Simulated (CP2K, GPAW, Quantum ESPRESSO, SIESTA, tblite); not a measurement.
## Finding the fault: CP2K, twisted graphene bilayer, 32.20° (156 atoms)

Program: CP2K 2026.2, a calculation on a cell of 156 C, with vacuum.

input.inp reads:

```
&GLOBAL
  PROJECT cell
  RUN_TYPE ENERGY_FORCE
  PRINT_LEVEL LOW
&END GLOBAL
&FORCE_EVAL
  METHOD QS
  &DFT
    BASIS_SET_FILE_NAME BASIS_MOLOPT
    POTENTIAL_FILE_NAME GTH_POTENTIALS
    &MGRID
      CUTOFF 450
      REL_CUTOFF 50
    &END MGRID
    &QS
      EPS_DEFAULT 1.0E-12
    &END QS
    &SCF
      SCF_GUESS ATOMIC
      EPS_SFC 1.0E-06
      MAX_SCF 60
      ADDED_MOS 70
      &DIAGONALIZATION
        ALGORITHM STANDARD
      &END DIAGONALIZATION
      &SMEAR ON
        METHOD FERMI_DIRAC
        ELECTRONIC_TEMPERATURE [K] 580
      &END SMEAR
      &MIXING
        METHOD BROYDEN_MIXING
        ALPHA 0.15
        NBROYDEN 8
      &END MIXING
      &PRINT
        &RESTART OFF
        &END RESTART
      &END PRINT
    &END SCF
    &XC
      &XC_FUNCTIONAL PBE
      &END XC_FUNCTIONAL
    &END XC
    &PRINT
      &MULLIKEN ON
      &END MULLIKEN
      &HIRSHFELD ON
        SHAPE_FUNCTION DENSITY
      &END HIRSHFELD
      &MO ON
        EIGENVALUES T
        OCCUPATION_NUMBERS T
        MO_INDEX_RANGE 301 324
        &EACH
          QS_SCF 0
        &END EACH
        ADD_LAST NUMERIC
      &END MO
    &END PRINT
  &END DFT
  &SUBSYS
    &CELL
      A 15.36270 0.00000 0.00000
      B -7.68135 13.30449 0.00000
      C 0.00000 0.00000 15.53000
    &END CELL
    &TOPOLOGY
      COORD_FILE_NAME structure.xyz
      COORD_FILE_FORMAT XYZ
    &END TOPOLOGY
    &KIND C
      BASIS_SET DZVP-MOLOPT-SR-GTH-q4
      POTENTIAL GTH-PBE-q4
    &END KIND
  &END SUBSYS
  &PRINT
    &FORCES ON
    &END FORCES
  &END PRINT
&END FORCE_EVAL
```

structure.xyz reads:

```xyz
156

C -3.74266 9.27882 6.06633
C -2.76275 8.17548 6.05142
C -4.36132 11.67230 6.06198
C -3.35736 10.61166 6.08465
C 2.75461 0.66243 6.01803
C -3.97418 12.93649 6.04148
C 0.41203 1.38207 6.04474
C 1.37619 0.31239 6.06415
C -0.23029 3.79205 6.02580
C 0.70930 2.71970 6.06648
[... 142 atom lines left out ...]
C -5.12569 8.88008 9.46460
C -5.52581 10.27479 9.49737
C 8.41553 10.55631 9.39317
C 8.06465 11.88330 9.50374
```

Launch:

```bash
OMP_NUM_THREADS=1 mpirun -np 4 cp2k.psmp -i input.inp > output.txt
```

Output:

```text
Possible matches for unknown keyword
 EPS_SFC
   keyword EPS_SCF in section %__ROOT__%FORCE_EVAL%DFT%SCF score:  108
   keyword EPS_SCF in section %__ROOT__%FORCE_EVAL%DFT%XAS%SCF score:  108
   keyword EPS_LUMO in section %__ROOT__%FORCE_EVAL%DFT%SCF score:  106
   keyword EPS_DIIS in section %__ROOT__%FORCE_EVAL%DFT%SCF score:  106
   keyword EPS_LUMO in section %__ROOT__%FORCE_EVAL%DFT%XAS%SCF score:  106
 *   ___                                                                       *
 *  /   \                                                                      *
 * [ABORT]                                                                     *
 *  \___/             found an unknown keyword EPS_SFC in section SCF          *
 *    |                                                                        *
 *  O/|                                                                        *
 * /| |                                                                        *
```

It took 0.82 s on 4 MPI ranks of Arm Neoverse V1, shared host; peak memory 0.57 GiB.

Banners, paths, timers and routine set-up lines are dropped from the logs unmarked, and long logs keep their key lines alone; longer cuts are marked.

**Question.** Which part of the input is at fault, and how is it mended?

A misspelt keyword: EPS_SCF written as EPS_SFC. Mend: write EPS_SCF in place of EPS_SFC.

The program stopped at the start.

[Also dropped from logs without a mark: logging warnings of Python, and SIESTA's first energy breakdown and zero terms.]

[Logs are printed without paths, hosts, clocks, repeated set-up lines and the standing remarks that a program may print on its own settings, such as how far it seeks lower states.]

[Hosts, paths, dates, database ids (printed as entryN), source tags and the programs' standing remarks are cut or masked in the printed files.]

[This study's Quantum ESPRESSO runs used version 7.5.]
